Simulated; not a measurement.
# BiB (model cell, started as wurtzite): phonon inputs changed, part 2 of 2

Wanted: the effect of changed and faulty phonon settings on BiB (model cell, started as wurtzite).

DFT r2SCAN, scalar-relativistic, plane waves, PAW.

So far. Step 2 (Zone-centre response): Before it was imposed, the acoustic sum rule was missed by 2.1e-4 eV/Å². Small misses are needed for a sound result but don't prove that mesh and cutoff are converged. The lowest optical mode is real, 59.8 cm⁻¹. Step 3 (Response at finite wavevector): Symmetry leaves 2 wavevectors to solve. The lowest mode among them, the acoustic zeros apart, lies at Γ and is real, 60.0 cm⁻¹.

The structure was built from a prototype and need not be the compound's stable phase.

## Step 5: Test: Methfessel-Paxton smearing 0.05 eV

The change under test: Methfessel-Paxton smearing 0.05 eV. Smearing changes how the states near the Fermi level or the gap screen a displacement.

File input.yaml:

```yaml
crystal:
  lattice:
    - [3.8649928305, 0.0, 0.0]
    - [-1.9324964153, 3.3471819767, 0.0]
    - [0.0, 0.0, 6.3758713567]
  atoms:
    - { symbol: B, position: [0.3333333333, 0.6666666667, 0.0002233895] }
    - { symbol: B, position: [0.6666666667, 0.3333333333, 0.5002233895] }
    - { symbol: Bi, position: [0.3333333333, 0.6666666667, 0.3747766105] }
    - { symbol: Bi, position: [0.6666666667, 0.3333333333, 0.8747766105] }
kpoints:
  mp_grid: { grid: [10, 10, 6] }
hamiltonian:
  xc: r2scan
scf:
  occupations: { method: methfessel_paxton, width: 0.05 }
output:
  eigenvalues: true
phonons:
  method: dfpt
  qmesh: [2, 2, 1]
  temperatures: { t_max: 1000, t_step: 50 }
  qpath:
    path:
      - [[0.0, 0.0, 0.0], [0.5, 0.0, 0.0], [0.33333333, 0.33333333, 0.0], [0.0, 0.0, 0.0], [0.0, 0.0, 0.5], [0.5, 0.0, 0.5], [0.33333333, 0.33333333, 0.5], [0.0, 0.0, 0.5]]
      - [[0.5, 0.0, 0.5], [0.5, 0.0, 0.0]]
      - [[0.33333333, 0.33333333, 0.5], [0.33333333, 0.33333333, 0.0]]
    npoints: 10
```

Started as:

```bash
$ dft run input.yaml --threads 4 --pin off --max-ram 7168MiB --backend cpu --events-out ev --progress --plain --runs-dir out
```

Numbers of over 12 decimals in the logs are rounded to 6 here.

What it wrote:

```text
Engine: dft, aarch64-unknown-linux-gnu
Pseudopotentials: kind: paw
Pseudopotential: B, paw, valence charge 3, recommended cutoff 500 eV (meta_gga), B.paw
Pseudopotential: Bi, paw, valence charge 15, recommended cutoff 500 eV (meta_gga), Bi.paw
Functional definition: r2SCAN
  parameter k0 = 0.174
  parameter k1 = 0.065
  parameter a1 = 4.9479
  exchange = r2scan_x(k0 = k0, k1 = k1, a1 = a1)
  correlation = r2scan_c
Crystal: 4 atoms, lattice volume = 82.484 Å³
Basis set: ecut = 500 eV, 2069 PW (Γ), exchange–correlation on 150×150×240 points (125 copies of the dense FFT grid, shifted against one another)
Bands: 22, of which v1, the nominal top of the filled ones, is band 18 counted from 1 (17 counted from 0)
Symmetry: 12 space group operations
k-points: 172 of 600 (irreducible under 2 space group operations, time reversal used)
Non-local potential: B, projectors of the file, l = 0: 2, l = 1: 2, l = 2: 1
Non-local potential: Bi, projectors of the file, l = 0: 2, l = 1: 2, l = 2: 2, l = 3: 2
PAW form: soft (Blöchl's): semilocal exchange-correlation on the pseudo side does not see the compensation charge
PAW frozen core: B, regenerated for the run's functional (the file was generated under x = pbe(κ = 0.804, μ = 0.219515), c = pbe(β = 0.066725))
PAW frozen core: Bi, regenerated for the run's functional (the file was generated under x = pbe(κ = 0.804, μ = 0.219515), c = pbe(β = 0.066725))
PAW one-centre angular grid: B, 302 points (default); XC on 160 Gauss nodes
PAW one-centre angular grid: Bi, 590 points (default); XC on 160 Gauss nodes
Initial density: superposition of atomic densities (neutral atoms: chi_scale 0, normalization atom), corrected by the library's trained network
Initial wavefunctions: pseudopotential atomic-orbital guess
Functional: x = r2scan, c = r2scan; τ floored in thin density (d = 2e-4 eV/Å³)
SCF iter   1: F=—  HF=-25132.098001 eV  |F-HF|=—  |Δ(HF+E_count)|=         —  Δρ=6.08e-3  dr2=3.85e-2  dr2_τ=1.16e-1  ethr=1.77e-3  ⟨swp⟩=6.0  Hψ=18113  notcnv=0
preconditioner: auto → Resta (q_TF=auto, 2.376 Å⁻¹)  ε∞=2.7  [insulator: Δε(μ)=0.144 eV  Ē_g=18.988 eV  σ=0.050 eV  W_gap=1.05  n_scr=22 (ndim 8)  ℏωp=24.5 eV  f_vac=0.007  D(μ)=-0.00/eV (n_scr^D=0)  ε∞_Penn≈2.7]
SCF iter   2: F=—  HF=-25132.129620 eV  |F-HF|=—  |Δ(HF+E_count)|=   3.16e-2  S|Δr|=    0.00e0  Δρ=2.42e-3  dr2=3.28e-3  dr2_τ=2.17e-4  ethr=1.07e-4  ⟨swp⟩=2.0  Hψ=7162  notcnv=0
SCF iter   3: F=—  HF=-25132.130087 eV  |F-HF|=—  |Δ(HF+E_count)|=   4.68e-4  S|Δr|=    0.00e0  Δρ=8.45e-4  dr2=3.23e-4  dr2_τ=1.20e-5  ethr=9.12e-6  ⟨swp⟩=2.0  Hψ=4704  notcnv=0
SCF iter   4: F=—  HF=-25132.130205 eV  |F-HF|=—  |Δ(HF+E_count)|=   1.18e-4  S|Δr|=    0.00e0  Δρ=8.07e-5  dr2=4.81e-6  dr2_τ=1.62e-7  ethr=8.99e-7  ⟨swp⟩=2.9  Hψ=6850  notcnv=0
SCF iter   5: F=—  HF=-25132.130207 eV  |F-HF|=—  |Δ(HF+E_count)|=   1.32e-6  S|Δr|=    0.00e0  Δρ=1.73e-5  dr2=2.26e-7  dr2_τ=6.98e-9  ethr=1.33e-8  ⟨swp⟩=2.2  Hψ=5643  notcnv=0
SCF iter   6: F=—  HF=-25132.130205 eV  |F-HF|=—  |Δ(HF+E_count)|=   2.08e-6  S|Δr|=    0.00e0  Δρ=2.98e-6  dr2=5.53e-9  dr2_τ=2.50e-10  ethr=6.29e-10  ⟨swp⟩=2.0  Hψ=5822  notcnv=0
SCF iter   7: F=—  HF=-25132.130205 eV  |F-HF|=—  |Δ(HF+E_count)|=   4.74e-9  S|Δr|=    0.00e0  Δρ=6.50e-7  dr2=3.64e-10  dr2_τ=1.51e-11  ethr=1.54e-11  ⟨swp⟩=2.3  Hψ=6874  notcnv=0
SCF iter   8: F=—  HF=-25132.130205 eV  |F-HF|=—  |Δ(HF+E_count)|=  1.27e-10  S|Δr|=    0.00e0  Δρ=1.72e-7  dr2=1.46e-11  dr2_τ=7.99e-13  ethr=1.01e-12  ⟨swp⟩=2.0  Hψ=6880  notcnv=0
SCF iter   9: F=-25132.130205 eV  HF=-25132.130205 eV  |F-HF|=7.28e-12  |Δ(HF+E_count)|=  1.82e-11  S|Δr|=    0.00e0  Δρ=3.87e-8  dr2=9.53e-13  dr2_τ=1.73e-14  ethr=1.00e-12  ⟨swp⟩=7.0  Hψ=21063  notcnv=0
SCF 1 converged in 9 iterations: F = -25132.130205 eV  dr2 = 9.53e-13
[...]
DFPT response loops at Γ: preconditioner auto → Kerker (q_TF=auto, 2.376 Å⁻¹) (partly filled bands, converged f_vac=0.010); β = 1.00, the filter's whole step (`scf.mixing.beta` (0.50) is not read by the response loops under this deck's `scf.mixing.preconditioner`; to damp them name `kerker` or `kerker_dos`, under which they read `scf.mixing.beta`, and type it under 1.00, their step now; both keys bind the ground state too); Broyden in place of MSR1
NSCF: frozen V_eff on 56 k-points
NSCF: frozen V_eff on 344 k-points
DFPT response loops at q = (0, -0.5, 0) (fractional): mixed as the last ones told, above
```

Elapsed: 6.6 min, on 4 threads of Arm Neoverse N1, shared host; peak memory 2.6 GiB.

The run was cut off at the time limit after its SCF cycle had converged; no result of it is taken.

## Step 6: Test: listed wavevectors

The change under test: listed wavevectors. Wavevectors can be solved one by one, with no interpolation. Against the base run the input also has a 9×9×6 k mesh.

input.yaml, the sections that differ from step 5:

```yaml
kpoints:
  mp_grid: { grid: [9, 9, 6] }
scf:
  occupations: { method: gaussian, width: 0.01 }
phonons:
  method: dfpt
  qpoints: [[0.5, 0, 0], [0.5, 0.5, 0], [0.25, 0, 0]]
# crystal, hamiltonian, output: as in step 5
```

What it wrote:

```text
Warning: the 9x9x6 k mesh does not hold 3 of the 3 requested q, among them q = (0.5, 0, 0) of phonons.qpoints (the mesh's divisions times q: (4.5, 0, 0)), which it misses, and the deck smears. If the converged state has partly filled bands (fractional occupations, or a band filled at one k or k + q and empty at another: a metal; a gapped crystal whose smearing reaches a band edge, as Fermi-Dirac does for a gap under about twenty widths; or one whose k mesh leaves the Fermi level beyond a band edge at some k + q) the run will refuse this, after the SCF or at the pair pass of the first q whose k + q partners show such bands. [rest of the remark cut]
Warning: the 9x9x6 k mesh does not hold 3 of the 3 requested q, among them q = (0.5, 0, 0) of phonons.qpoints (the mesh's divisions times q: (4.5, 0, 0)), which it misses. Where each spin channel of the converged state fills one whole number of bands, its own, at every k and k + q (a gapped crystal under scf.occupations.method: fixed, without spin polarisation, is such a state), the run solves such a q all the same,  [...]
Engine: dft, aarch64-unknown-linux-gnu
Pseudopotentials: kind: paw
Pseudopotential: B, paw, valence charge 3, recommended cutoff 500 eV (meta_gga), B.paw
Pseudopotential: Bi, paw, valence charge 15, recommended cutoff 500 eV (meta_gga), Bi.paw
Functional definition: r2SCAN
  parameter k0 = 0.174
  parameter k1 = 0.065
  parameter a1 = 4.9479
  exchange = r2scan_x(k0 = k0, k1 = k1, a1 = a1)
  correlation = r2scan_c
Crystal: 4 atoms, lattice volume = 82.484 Å³
Basis set: ecut = 500 eV (smoothed over ±3.0 %; plane waves to 520.2 eV, density to 2080.8 eV), 2237 PW (Γ), exchange–correlation on 150×150×240 points (125 copies of the dense FFT grid, shifted against one another)
Bands: 22, of which v1, the nominal top of the filled ones, is band 18 counted from 1 (17 counted from 0)
Symmetry: 12 space group operations
k-points: 140 of 486 (irreducible under 2 space group operations, time reversal used)
Non-local potential: B, projectors of the file, l = 0: 2, l = 1: 2, l = 2: 1
Non-local potential: Bi, projectors of the file, l = 0: 2, l = 1: 2, l = 2: 2, l = 3: 2
PAW form: soft (Blöchl's): semilocal exchange-correlation on the pseudo side does not see the compensation charge
PAW frozen core: B, regenerated for the run's functional (the file was generated under x = pbe(κ = 0.804, μ = 0.219515), c = pbe(β = 0.066725))
PAW frozen core: Bi, regenerated for the run's functional (the file was generated under x = pbe(κ = 0.804, μ = 0.219515), c = pbe(β = 0.066725))
PAW one-centre angular grid: B, 302 points (default); XC on 160 Gauss nodes
PAW one-centre angular grid: Bi, 590 points (default); XC on 160 Gauss nodes
Initial density: superposition of atomic densities (neutral atoms: chi_scale 0, normalization atom), corrected by the library's trained network
Initial wavefunctions: pseudopotential atomic-orbital guess
Functional: x = r2scan, c = r2scan; τ floored in thin density (d = 2e-4 eV/Å³)
SCF iter   1: F=—  HF=-25132.096408 eV  |F-HF|=—  |Δ(HF+E_count)|=         —  Δρ=6.08e-3  dr2=3.84e-2  dr2_τ=1.16e-1  ethr=1.77e-3  ⟨swp⟩=6.4  Hψ=14920  notcnv=0
preconditioner: auto → Resta (q_TF=auto, 2.376 Å⁻¹)  ε∞=2.7  [insulator: Δε(μ)=0.143 eV  Ē_g=18.988 eV  σ=0.010 eV  W_gap=1.00  n_scr=22 (ndim 8)  ℏωp=24.5 eV  f_vac=0.007  D(μ)=0.00/eV (n_scr^D=0)  ε∞_Penn≈2.7]
SCF iter   2: F=—  HF=-25132.128127 eV  |F-HF|=—  |Δ(HF+E_count)|=   3.17e-2  Δρ=2.43e-3  dr2=3.29e-3  dr2_τ=2.17e-4  ethr=1.07e-4  ⟨swp⟩=2.6  Hψ=5991  notcnv=0
SCF iter   3: F=—  HF=-25132.128598 eV  |F-HF|=—  |Δ(HF+E_count)|=   4.71e-4  Δρ=8.46e-4  dr2=3.24e-4  dr2_τ=1.20e-5  ethr=9.15e-6  ⟨swp⟩=2.4  Hψ=4465  notcnv=0
SCF iter   4: F=—  HF=-25132.128714 eV  |F-HF|=—  |Δ(HF+E_count)|=   1.16e-4  Δρ=7.90e-5  dr2=4.77e-6  dr2_τ=1.47e-7  ethr=9.01e-7  ⟨swp⟩=2.1  Hψ=4621  notcnv=0
SCF iter   5: F=—  HF=-25132.128717 eV  |F-HF|=—  |Δ(HF+E_count)|=   3.08e-6  Δρ=1.91e-5  dr2=2.41e-7  dr2_τ=9.01e-9  ethr=1.33e-8  ⟨swp⟩=2.7  Hψ=5878  notcnv=0
SCF iter   6: F=—  HF=-25132.128714 eV  |F-HF|=—  |Δ(HF+E_count)|=   3.32e-6  Δρ=2.68e-6  dr2=4.16e-9  dr2_τ=5.26e-10  ethr=6.69e-10  ⟨swp⟩=2.1  Hψ=4469  notcnv=0
SCF iter   7: F=—  HF=-25132.128714 eV  |F-HF|=—  |Δ(HF+E_count)|=   3.31e-9  Δρ=7.00e-7  dr2=3.47e-10  dr2_τ=2.18e-11  ethr=1.16e-11  ⟨swp⟩=2.2  Hψ=5599  notcnv=0
SCF iter   8: F=—  HF=-25132.128714 eV  |F-HF|=—  |Δ(HF+E_count)|=  1.64e-10  Δρ=2.08e-7  dr2=3.04e-11  dr2_τ=1.31e-12  ethr=1.00e-12  ⟨swp⟩=2.0  Hψ=5578  notcnv=0
SCF iter   9: F=-25132.128714 eV  HF=-25132.128714 eV  |F-HF|=2.18e-11  |Δ(HF+E_count)|=  1.09e-11  Δρ=4.75e-8  dr2=1.41e-12  dr2_τ=2.59e-14  ethr=1.00e-12  ⟨swp⟩=6.0  Hψ=14846  notcnv=0
SCF 1 converged in 9 iterations: F = -25132.128714 eV  dr2 = 1.41e-12
[...]
DFPT response loops at Γ: preconditioner auto → Resta (q_TF=auto, 2.376 Å⁻¹)  ε∞=17.4 (no band partly filled); β = 1.00, the filter's whole step (`scf.mixing.beta` (0.50) is not read by the response loops at its default; to damp them type it under 1.00, their step now; it binds the ground state too); Broyden in place of MSR1
phonons.qpoints, q = [0.5, 0, 0]: solved on the whole k mesh, with every displacement of the atoms that it solves, because it does not carry the k mesh onto itself
NSCF: frozen V_eff on 972 k-points
DFPT response loops at q = (0.5, 0, 0) (fractional): mixed as the last ones told, above
```

The job ended after 14 min (4 threads; peak memory 4 GiB).

The run was cut off at the time limit after its SCF cycle had converged; no result of it is taken.

## Step 7: What came out

* highest optical mode at the zone centre (no LO-TO term), base: 552 cm⁻¹
* lowest optical zone-centre mode, base: 60.0 cm⁻¹

What this shows: With field response on the run was stopped at its time limit after 583 s, which says nothing on the setting. With Methfessel-Paxton smearing 0.05 eV the run was stopped at its time limit after 396 s, which says nothing on the setting. With listed wavevectors the run was stopped at its time limit after 859 s, which says nothing on the setting. The q mesh is too sparse to interpolate, so only the solved wavevectors are given. Where the field response was not run the interpolation lacks the dipole term, so the LO-TO splitting is missing from branches, density of states and sums. Spin-orbit coupling is left out, which can matter for the heavy elements here. The starting cell was built on a prototype and not taken from a measurement, so the phase need not exist. These are harmonic frequencies at zero temperature: anharmonic shifts, linewidths and thermal expansion are left out.

[Logs are printed without paths, hosts, clocks, repeated set-up lines and the standing remarks that a program may print on its own settings, such as how far it seeks lower states.]

[Hosts, paths, dates, database ids (printed as entryN), source tags and the programs' standing remarks are cut or masked in the printed files.]
